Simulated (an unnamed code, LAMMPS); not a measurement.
# A frame of liquid (Li,Cs)F from 1200 K, run at 300 K (116 atoms): a short ab initio trajectory, part 2 of 2

Aim: follow a frame of liquid (Li,Cs)F from 1200 K, run at 300 K (116 atoms) for a short time with forces from DFT, then look at structure and electrons in the last frame.

unnamed code; Kohn-Sham DFT, PBE, PAW (set soft_2), plane waves.

The cell: 19 Li, 39 Cs and 58 F. The starting topology of bonds comes from the classical model. The cell was made at 1200 K but the dynamics is set to 300 K: the trajectory isn't one at 1200 K. The ion parameters were fitted for water, not for melts. Only the Γ point is sampled, in a cell whose shortest periodic width is 15 Å.

So far. Step 3 (Dynamics started at 300 K): Mean square displacement from the first frame to the last: Li 0.30 Å², Cs 0.014 Å², F 0.13 Å².

### 3. Dynamics started at 300 K (continued)

Table of mean square displacement by time lag:

```tsv
time lag (fs)	Cs (Å²)	F (Å²)	Li (Å²)
1.00	6.8e-6	7.2e-5	2.4e-4
2.00	2.7e-5	2.9e-4	9.8e-4
3.00	6.1e-5	6.5e-4	0.00223
4.00	1.1e-4	0.00116	0.00397
5.00	1.7e-4	0.00181	0.00623
6.00	2.4e-4	0.00261	0.00898
7.00	3.3e-4	0.00355	0.0122
8.00	4.3e-4	0.00464	0.0160
9.00	5.5e-4	0.00588	0.0202
10.00	6.7e-4	0.00725	0.0249
11.00	8.1e-4	0.00877	0.0300
12.00	9.7e-4	0.0104	0.0355
13.00	0.00113	0.0122	0.0414
14.00	0.00131	0.0142	0.0477
15.00	0.00151	0.0162	0.0543
16.00	0.00171	0.0184	0.0612
17.00	0.00193	0.0207	0.0683
18.00	0.00216	0.0232	0.0757
19.00	0.00241	0.0258	0.0833
20.00	0.00266	0.0285	0.0911
21.00	0.00293	0.0313	0.0991
22.00	0.00321	0.0342	0.107
23.00	0.00350	0.0372	0.115
24.00	0.00381	0.0403	0.124
```

Over the second half of 47 fs the temperature averages 612 K, rising from about 561 to 616 K (means over the first and last quarter of that half). The conserved energy stays within 0.033 meV/atom, peak to peak. From first frame to last Li has the largest mean square displacement, 0.30 Å² at the end; the farthest move is 0.97 Å. The mean temperature of 612 K lies well off the 300 K of the input, so the thermostat hasn't yet brought the run to equilibrium. The run spans 0.05 ps, too short for its means to be equilibrium values.

### 4. Structure statistics late in the run

The g(r) is a mean over the second half.

Density 3.04 g/cm³, 30.22 Å³ an atom.

Mean of 13 frames. g(r), total and by pair (bins of 0.2 Å):

```tsv
r (Å)	total	F-F	F-Cs	F-Li	Cs-Cs	Cs-Li	Li-Li
1.50	0.05	0.00	0.00	0.32	0.00	0.00	0.00
1.70	0.93	0.00	0.00	5.71	0.00	0.00	0.00
1.90	1.16	0.00	0.00	7.06	0.00	0.00	0.00
2.10	0.84	0.00	0.00	5.11	0.00	0.00	0.00
2.30	0.35	0.00	0.00	2.17	0.00	0.00	0.00
2.50	0.34	0.10	0.19	1.46	0.00	0.00	0.28
2.70	0.98	0.33	2.56	0.06	0.00	0.00	0.90
2.90	1.85	1.34	4.10	0.46	0.00	0.02	2.41
3.10	1.32	1.41	2.54	0.13	0.00	0.45	1.60
3.30	1.11	1.73	1.52	0.13	0.10	0.93	1.24
3.50	1.14	1.42	1.06	0.10	1.00	2.47	1.00
3.70	0.94	0.81	0.57	0.27	1.13	3.14	1.17
3.90	0.93	0.82	0.72	0.42	1.37	2.19	0.75
4.10	0.80	1.21	0.31	0.52	1.04	1.56	0.71
4.30	0.81	0.86	0.55	0.77	1.14	1.27	0.74
4.50	0.91	0.89	0.52	1.01	1.75	1.18	0.88
4.70	0.91	0.76	0.74	0.96	1.29	1.25	0.93
4.90	1.00	0.94	1.01	1.16	0.98	1.10	0.20
5.10	0.99	0.97	0.98	0.92	1.48	0.71	0.65
5.30	1.10	1.02	1.12	1.16	1.50	0.81	1.00
5.50	1.04	1.07	1.06	1.14	1.41	0.53	0.45
5.70	1.06	1.31	1.20	1.16	0.62	0.53	0.68
5.90	1.01	1.12	1.05	1.35	0.69	0.49	0.84
6.10	1.01	0.95	1.09	1.34	0.81	0.65	0.86
6.30	1.01	0.90	1.21	0.92	0.85	0.85	1.38
6.50	0.93	0.83	0.89	1.07	0.98	0.92	1.48
6.70	0.95	0.87	0.95	1.08	0.90	0.92	1.39
6.90	0.99	1.01	1.06	0.93	0.76	0.98	1.50
```

### 5. Single point at the last frame

The last frame is solved again with fuller output, to read the electronic structure of a thermally displaced geometry.

The input, input.yaml:

```yaml
crystal:
  lattice:
    - [15.1905, 0.0, 0.0]
    - [0.0, 15.1905, 0.0]
    - [0.0, 0.0, 15.1905]
  atoms:
    - { symbol: Li, position: [0.52622, 0.55445, 0.78733] }
    - { symbol: Li, position: [0.74261, 0.86536, 0.81921] }
    - { symbol: Li, position: [0.83881, 0.91617, 0.98846] }
    - { symbol: Li, position: [0.53071, 0.81949, 0.834] }
    - { symbol: Li, position: [0.01834, 0.0071, 0.40832] }
    - { symbol: Li, position: [0.45304, 0.45909, 0.60357] }
    - { symbol: Li, position: [0.55769, 0.25959, 0.70715] }
    - { symbol: Li, position: [0.81246, 0.66646, 0.65021] }
    - { symbol: Li, position: [0.94949, 0.95144, 0.10418] }
    - { symbol: Li, position: [0.45887, 0.05369, 0.27916] }
    - { symbol: Li, position: [0.6758, 0.68557, 0.33102] }
    - { symbol: Li, position: [0.54934, 0.46341, 0.97077] }
    - { symbol: Li, position: [0.4088, 0.8599, 0.56413] }
    - { symbol: Li, position: [0.63165, 0.50952, 0.23452] }
    - { symbol: Li, position: [0.18448, 0.63402, 0.85331] }
    - { symbol: Li, position: [0.2747, 0.54964, 0.4631] }
    - { symbol: Li, position: [0.10573, 0.18957, 0.54012] }
    - { symbol: Li, position: [0.24235, 0.81724, 0.81887] }
    - { symbol: Li, position: [0.53807, 0.29093, 0.89829] }
    - { symbol: Cs, position: [0.80759, 0.39375, 0.78269] }
    - { symbol: Cs, position: [0.16056, 0.83741, 0.28937] }
    - { symbol: Cs, position: [0.1744, 0.11927, 0.29406] }
    - { symbol: Cs, position: [0.32561, 0.65445, 0.68286] }
    - { symbol: Cs, position: [0.62096, 0.18982, 0.19401] }
    - { symbol: Cs, position: [0.31773, 0.25489, 0.98609] }
    - { symbol: Cs, position: [0.82573, 0.30337, 0.25219] }
    - { symbol: Cs, position: [0.29416, 0.30301, 0.58256] }
    - { symbol: Cs, position: [0.11205, 0.38748, 0.96439] }
    - { symbol: Cs, position: [0.87081, 0.81967, 0.43486] }
    - { symbol: Cs, position: [0.79325, 0.03385, 0.29132] }
    - { symbol: Cs, position: [0.11098, 0.99636, 0.63131] }
    - { symbol: Cs, position: [0.06988, 0.71385, 0.05625] }
    - { symbol: Cs, position: [0.55427, 0.03124, 0.94511] }
    - { symbol: Cs, position: [0.30575, 0.03857, 0.7819] }
    - { symbol: Cs, position: [0.85639, 0.59455, 0.26071] }
    - { symbol: Cs, position: [0.67454, 0.6752, 0.97391] }
    - { symbol: Cs, position: [0.00305, 0.73543, 0.82052] }
    - { symbol: Cs, position: [0.54711, 0.30076, 0.43859] }
    - { symbol: Cs, position: [0.82146, 0.40882, 0.0312] }
    - { symbol: Cs, position: [0.3747, 0.42431, 0.81251] }
    - { symbol: Cs, position: [0.09011, 0.48138, 0.62576] }
    - { symbol: Cs, position: [0.33147, 0.10127, 0.47097] }
    - { symbol: Cs, position: [0.20599, 0.54122, 0.16307] }
    - { symbol: Cs, position: [0.7588, 0.49024, 0.46669] }
    - { symbol: Cs, position: [0.13287, 0.95269, 0.9882] }
    - { symbol: Cs, position: [0.87387, 0.22436, 0.51883] }
    - { symbol: Cs, position: [0.42159, 0.34327, 0.17209] }
    - { symbol: Cs, position: [0.45166, 0.5926, 0.38058] }
    - { symbol: Cs, position: [0.07181, 0.40468, 0.38811] }
    - { symbol: Cs, position: [0.57772, 0.02632, 0.47777] }
    - { symbol: Cs, position: [0.58109, 0.7184, 0.62901] }
    - { symbol: Cs, position: [0.09759, 0.18496, 0.79681] }
    - { symbol: Cs, position: [0.39286, 0.79912, 0.28868] }
    - { symbol: Cs, position: [0.6636, 0.84497, 0.1584] }
    - { symbol: Cs, position: [0.18765, 0.76664, 0.50359] }
    - { symbol: Cs, position: [0.87926, 0.15144, 0.932] }
    - { symbol: Cs, position: [0.37491, 0.75964, 0.98928] }
    - { symbol: Cs, position: [0.64191, 0.0459, 0.6965] }
    - { symbol: F, position: [0.55439, 0.6584, 0.81896] }
    - { symbol: F, position: [0.55161, 0.17221, 0.58897] }
    - { symbol: F, position: [0.52577, 0.84049, 0.94997] }
    - { symbol: F, position: [0.0865, 0.60313, 0.91814] }
    - { symbol: F, position: [0.65618, 0.5783, 0.32703] }
    - { symbol: F, position: [0.4747, 0.21024, 0.81064] }
    - { symbol: F, position: [0.29743, 0.46003, 0.64239] }
    - { symbol: F, position: [0.28939, 0.59013, 0.88107] }
    - { symbol: F, position: [0.46252, 0.15552, 0.32727] }
    - { symbol: F, position: [0.86061, 0.01858, 0.46884] }
    - { symbol: F, position: [0.49212, 0.55144, 0.67188] }
    - { symbol: F, position: [0.03482, 0.88649, 0.15523] }
    - { symbol: F, position: [0.50433, 0.3573, 0.97539] }
    - { symbol: F, position: [0.81563, 0.7757, 0.7116] }
    - { symbol: F, position: [0.6012, 0.51376, 0.06313] }
    - { symbol: F, position: [0.30425, 0.92207, 0.57423] }
    - { symbol: F, position: [0.36169, 0.48531, 0.48766] }
    - { symbol: F, position: [0.04199, 0.88636, 0.43472] }
    - { symbol: F, position: [0.76184, 0.99575, 0.86704] }
    - { symbol: F, position: [0.35769, 0.99367, 0.30758] }
    [... 32 atom lines left out ...]
    - { symbol: F, position: [0.57366, 0.76655, 0.34103] }
    - { symbol: F, position: [0.09805, 0.07656, 0.46739] }
    - { symbol: F, position: [0.78931, 0.82606, 0.93348] }
    - { symbol: F, position: [0.84078, 0.22434, 0.10209] }
    - { symbol: F, position: [0.66439, 0.26672, 0.78718] }
    - { symbol: F, position: [0.51856, 0.88982, 0.58411] }
kpoints:
  mp_grid: { grid: [1, 1, 1] }
hamiltonian:
  xc: pbe
scf:
  occupations: { method: gaussian, width: 0.05 }
output:
  forces: true
  stress: true
  populations: true
  dos:
    method: { smearing: { sigma: 0.15 } }
    de: 0.1
    projected: { site_lists: { Cs: [Cs], F: [F], Li: [Li] } }
  eigenvalues: true
  write_density: true
  write_potential: true
  volumetric_format: npy
```

The run is started by

```bash
$ dft run input.yaml --threads 4 --pin off --max-ram 8192MiB --backend cpu --events-out ev --progress --plain --runs-dir out
```

Numbers of over 12 decimals in the logs are rounded to 6 here.

The program printed:

```text
[...]
Crystal: 116 atoms, lattice volume = 3505.227 Å³
Basis set: ecut = 420 eV, 68507 PW (Γ), exchange–correlation on 216×216×216 points (8 copies of the dense FFT grid, shifted against one another)
Bands: 523, of which v1, the nominal top of the filled ones, is band 407 counted from 1 (406 counted from 0)
Symmetry: 1 space group operations
[...]
k-points: 1
[...]
SCF iter   1: F=—  HF=-272068.665413 eV  |F-HF|=—  |Δ(HF+E_count)|=         —  Δρ=1.33e-3  dr2=1.23e-1  ethr=1.77e-3  ⟨swp⟩=7.0  Hψ=2463  notcnv=0  defer=86
[...]
SCF iter  10: F=-272068.652724 eV  HF=-272068.652724 eV  |F-HF|=1.34e-8  |Δ(HF+E_count)|=   2.31e-8  Δρ=8.96e-7  dr2=2.89e-8  ethr=1.23e-11  ⟨swp⟩=22.0  Hψ=4483  notcnv=0
SCF 1 converged in 10 iterations: F = -272068.652724 eV  dr2 = 2.89e-8
[...]
WARN: The input density's exchange-correlation potential varies sharply where the density is thin. Do not read a vacuum level from v_tot or v_xc, or from such a field of the output density. On a cell that repeats whose density bears no net charge and no dipole along the vacuum's axis use v_es (v_loc + v_h of the components); [...]
SCF converged after 10 iterations
Free energy (F): -272068.652724 eV
[...]
Internal energy: -272068.652724 eV  (E = F + TS)
E sigma→0 (E₀):  -272068.652724 eV
Fermi energy:    2.667569 eV
[...]
--- Forces (eV/Å), atoms counted from 1 ---
  atom   1  Li     0.84048922    -0.00066450    -0.44087659
  atom   2  Li     0.15717902     0.11069403     0.16935040
  atom   3  Li    -0.07990087     0.71516753    -0.26786318
  atom   4  Li    -0.47946305    -0.44813550     0.19003420
  atom   5  Li    -0.14675381    -0.15949493     0.69294680
  atom   6  Li    -0.64410692     0.41100484     0.12918634
  atom   7  Li    -0.18691660     0.09685495     0.07099559
  atom   8  Li     0.00289558     0.27428696     0.14397548
  atom   9  Li     0.43458128     0.10046163     0.41520562
  atom  10  Li    -0.01653041    -0.62186832    -0.39166939
  atom  11  Li    -1.19680003     1.50080273     0.55227805
  atom  12  Li     1.13242448    -0.11217115     0.16197244
  atom  13  Li    -0.65465888    -0.23863708    -0.04915890
  atom  14  Li    -0.28924870    -0.72019696    -0.39222575
[...]
atom 115  F     -0.39603032    -0.23101105    -0.34999965
  atom 116  F      0.23971511     0.55229303    -0.05709570
  max |Σ_I F_I| component: 1.04e-4 eV/Å
--- Stress (GPa, compression-positive) ---
       -0.675092       0.162640      -0.013194
        0.162640      -0.430657      -0.061019
       -0.013193      -0.061020      -0.185561
  P = ⅓ Tr σ = -0.4304 GPa (-4.304 kbar)
--- Band table (eV) ---
[...]
--- Löwdin populations: 116 sites ---
  site symbol       q [e]
     0     Li      2.2109
     1     Li      2.2047
     2     Li      2.2028
[...]
115      F      7.7899
  spilling = 0.006854 (of n_electrons = 814.000000)
```

The job ended after 75 s (4 threads of Arm Neoverse V2, shared host; peak memory 4.7 GiB; 4.9 min of CPU time).

The program notes that the exchange-correlation potential is rough where the density is thin.

Numbers from this run:

```yaml
free_energy: -272068.6527 eV
free_energy_per_atom: -2345.4194 eV/atom
scf_cycles: 10
pressure: -0.4304 GPa
r_m_s_force_component: 0.3798 eV/Å
longest_force: 1.997 eV/Å
fermi_energy: 2.668 eV
spacing_of_highest_filled_and_lowest_empty_level: 3.231 eV
spilling_of_the_projection: 0.006854
```

Length of the force by element:

```tsv
element	coordination	atoms	mean length of the force (eV/Å)	spread	least	most
Cs	all	39	0.557	0.213	0.115	0.908
F	all	58	0.523	0.272	0.0886	1.37
Li	all	19	0.800	0.461	0.132	2.00
```

Löwdin charges by element (they lack the spilled electrons, 0.048 e an atom on average):

```tsv
element	coordination	atoms	mean charge (e)	spread	least	most
Cs	all	39	0.926	0.0094	0.912	0.949
F	all	58	-0.784	0.0093	-0.805	-0.758
Li	all	19	0.785	0.0153	0.742	0.807
```

Density of states as counts of states in windows of 1 eV (from the Fermi level), total and the larger projections:

```tsv
from (eV)	to (eV)	total	F p	Cs p	Cs s
-14	-10	0.0	0.0	0.0	0.0
-10	-9	33.1	0.6	32.2	0.2
-9	-8	135.2	3.1	130.7	0.8
-8	-7	61.2	2.0	58.6	0.3
-7	-6	4.5	0.2	4.2	0.0
-6	-5	0.3	0.3	0.0	0.0
-5	-4	18.8	17.9	0.2	0.1
-4	-3	152.5	145.2	2.4	1.3
-3	-2	160.1	153.2	3.0	1.0
-2	-1	16.4	15.8	0.3	0.1
-1	1	0.0	0.0	0.0	0.0
1	2	2.1	0.0	0.0	1.7
2	3	16.6	0.5	0.3	11.1
3	4	48.6	1.0	0.5	17.5
4	5	83.3	1.2	0.4	13.4
```

Between -26 and -14 eV lie 194 more states.

The stored curve holds about 776 of the 814 electrons; the rest, give or take the few that broadening carries across the Fermi level, lie in deeper levels below its range.

The levels nearest the highest filled one (over half full), pooled over k-points and spins:

```tsv
level less the highest filled one (eV)	occupation
-0.337	2
-0.299	2
-0.222	2
-0.220	2
-0.102	2
0	2
3.23	0
3.82	0
3.93	0
4.08	0
4.12	0
4.30	0
```

Electrostatic potential energy in the ab plane at fractional z = 0.289, with atoms of Li and Cs and F within 0.2 Å of it. With pseudopotentials it is smooth inside the atoms' cores, unlike the true potential.

Ten even steps from '0' (-23 eV) to '9' (8 eV), each cell a mean:
```
9999998888999930179999999999988742225789999
9999877778899999999999999999998888788899999
9998521114788888777889999999999999999999999
9987201100578752111478999999999999999999999
9987300002678620110158999999999756999999999
9988754457888740000268999999997000599999999
9998888889999986556789999998878535899888889
9999999999999999888889999998657888877678888
9999999999999999988888999998888887521015788
9999999999999999887778899997469987200001688
9999999999999999888888999986479987510014789
9999998888899999999999999988889998876667889
9888888888889999999996236988899999988888899
8888888888999999999993003999999999998999998
8888888899999998889999779999999988777889998
8888888999999998888899999999999875211368888
8888889999999998888889999999999862000047888
9998888899999999999999988888999875101268889
9998888888889999999999998888899998767788899
9998753224688999999769998888899999888889999
9998510100378999999548999888899888888899999
9998610100378999997557999999988753235789999
0289863224789999983003899999987300100589982
0179988888899930177547899999987300100489981
```
Columns run along a (15.2 Å; values clipped at the 3rd and 97th percentile), rows up along b (15.2 Å). Atoms in or near the plane, at fractional coordinates: Li at (0.46, 0.05), Cs at (0.16, 0.84), Cs at (0.17, 0.12), Cs at (0.79, 0.03), Cs at (0.39, 0.80), F at (0.00, 0.03), F at (0.75, 0.76).

Valence density in the ab plane at fractional z = 0.289, with atoms of Li and Cs and F within 0.2 Å of it. It is the smooth field of the valence electrons, not physical close to the nuclei.

Values in units of 1e0 e/Å³, 13 rows by 16 columns, each cell a mean:
```
0.2 0.0 0.1 0.0 0.1 1.8 0.9 0.0 0.1 0.1 0.0 0.1 0.4 0.3 0.0 0.1
0.0 0.3 0.8 0.6 0.1 0.2 0.5 0.1 0.0 0.0 0.0 0.0 0.0 0.0 0.0 0.0
0.0 0.4 0.8 0.6 0.1 0.8 0.7 0.6 0.1 0.3 0.1 1.2 2.2 0.1 0.0 0.0
0.0 0.0 0.1 0.1 0.0 0.3 0.5 0.2 0.1 0.2 0.1 1.3 2.4 0.1 0.0 0.0
0.0 0.0 0.0 0.0 0.0 0.0 0.0 0.1 0.0 0.0 0.2 0.1 0.2 0.7 0.5 0.0
0.0 0.0 0.0 0.0 0.0 0.0 0.1 0.1 0.0 0.1 1.2 0.3 0.3 0.9 0.8 0.1
0.0 0.0 0.0 0.0 0.0 0.0 0.0 0.2 1.3 0.2 0.1 0.0 0.0 0.1 0.1 0.0
0.1 0.1 0.0 0.0 0.0 0.0 0.0 0.3 4.0 0.5 0.0 0.0 0.0 0.1 0.0 0.0
0.0 0.0 0.0 0.0 0.0 0.0 0.0 0.0 0.1 0.0 0.0 0.0 0.5 0.8 0.3 0.0
0.0 0.0 0.0 0.0 0.0 0.0 0.0 0.0 0.0 0.0 0.1 0.1 0.5 0.8 0.2 0.0
0.0 0.1 0.6 0.5 0.1 0.0 0.1 0.8 0.2 0.1 0.1 0.1 0.1 0.1 0.0 0.0
0.3 0.3 0.8 0.8 0.1 0.0 0.1 0.9 0.1 0.0 0.0 0.1 0.5 0.3 0.0 0.1
4.5 0.2 0.3 0.2 0.1 1.8 1.0 2.1 0.2 0.3 0.0 0.4 0.7 0.8 0.1 1.8
```
Columns run along a (15.2 Å), rows up along b (15.2 Å). Atoms in or near the plane, at fractional coordinates: Li at (0.46, 0.05), Cs at (0.16, 0.84), Cs at (0.17, 0.12), Cs at (0.79, 0.03), Cs at (0.39, 0.80), F at (0.00, 0.03), F at (0.75, 0.76).

Mean Löwdin charges: Cs +0.93, F -0.78, Li +0.79 e (they miss 0.69 % of the electrons, so they add up to more than the cell's charge). The largest share in the top eV of filled states is F p (97 % of the projected weight), and in the lowest eV of empty states Cs s (88 % of the projected weight).

A closer look about Li11, which bears the longest force: 12 atoms, nearest first, numbered in the order of the input, with positions taken from that point.

```tsv
atom	x	y	z	distance (Å)	bonds	Löwdin charge (e)	Fx	Fy	Fz (eV/Å)
Li11	0.00	0.00	0.00	0.00	3	0.79	-1.20	1.50	0.55
F63	-0.30	-1.63	-0.06	1.66	5	-0.79	0.25	-0.68	0.05
F107	1.16	1.16	-0.49	1.71	4	-0.79	0.95	-0.10	-0.46
F111	-1.55	1.23	0.15	1.99	4	-0.78	0.02	-0.49	-0.44
Li14	-0.67	-2.67	-1.47	3.12	3	0.79	-0.29	-0.72	-0.39
Cs35	2.74	-1.38	-1.07	3.25	4	0.94	0.38	0.07	-0.22
F103	1.04	-0.47	3.30	3.49	3	-0.79	0.21	-0.06	-0.17
Cs54	-0.19	2.42	-2.62	3.57	4	0.93	-0.18	0.37	0.37
Cs48	-3.40	-1.41	0.75	3.76	6	0.95	0.61	0.23	-0.08
Cs44	1.26	-2.97	2.06	3.83	3	0.93	-0.11	0.20	0.48
Cs29	2.96	2.04	1.58	3.93	3	0.93	-0.06	0.34	0.52
F82	1.02	-3.27	-2.08	4.00	4	-0.79	0.24	-0.10	0.14
```

The column of bonds counts only the pairs F-Cs within 3.52 Å, F-Li within 2.33 Å; other neighbours, such as metal atoms beside each other in a compound, aren't counted, and periodic images can show an atom twice.

### 6. Outcome

| Property | Result |
| --- | --- |
| mean temperature, second half | 611.5 K |
| temperature swing, second half | 34.29 K |
| slope of the conserved energy against time, by least squares | -0.6278 meV/atom/ps |
| free energy per atom | -2345.4194 eV/atom |
| pressure | -0.4304 GPa |
| r.m.s. force component | 0.3798 eV/Å |
| gap (highest filled to lowest empty level) | 3.231 eV |
| wall time of the 2 DFT runs | 21 min |

Over the second half of 47 fs the temperature averages 612 K, rising from about 561 to 616 K (means over the first and last quarter of that half). The conserved energy stays within 0.033 meV/atom, peak to peak. The mean temperature of 612 K lies well off the 300 K of the input, so the thermostat hasn't yet brought the run to equilibrium. The run spans 0.05 ps, too short for its means to be equilibrium values. The highest filled and lowest empty levels differ by 3.23 eV (at Γ alone); a semilocal functional tends to put such gaps too low. In a disordered cell it changes from sample to sample and from frame to frame.

Caveats: The pressure of a single frame lacks the kinetic term, about 0.28 GPa here.

[Logs are printed without paths, hosts, clocks, repeated set-up lines and the standing remarks that a program may print on its own settings, such as how far it seeks lower states.]

[Hosts, paths, dates, database ids (printed as entryN), source tags and the programs' standing remarks are cut or masked in the printed files.]
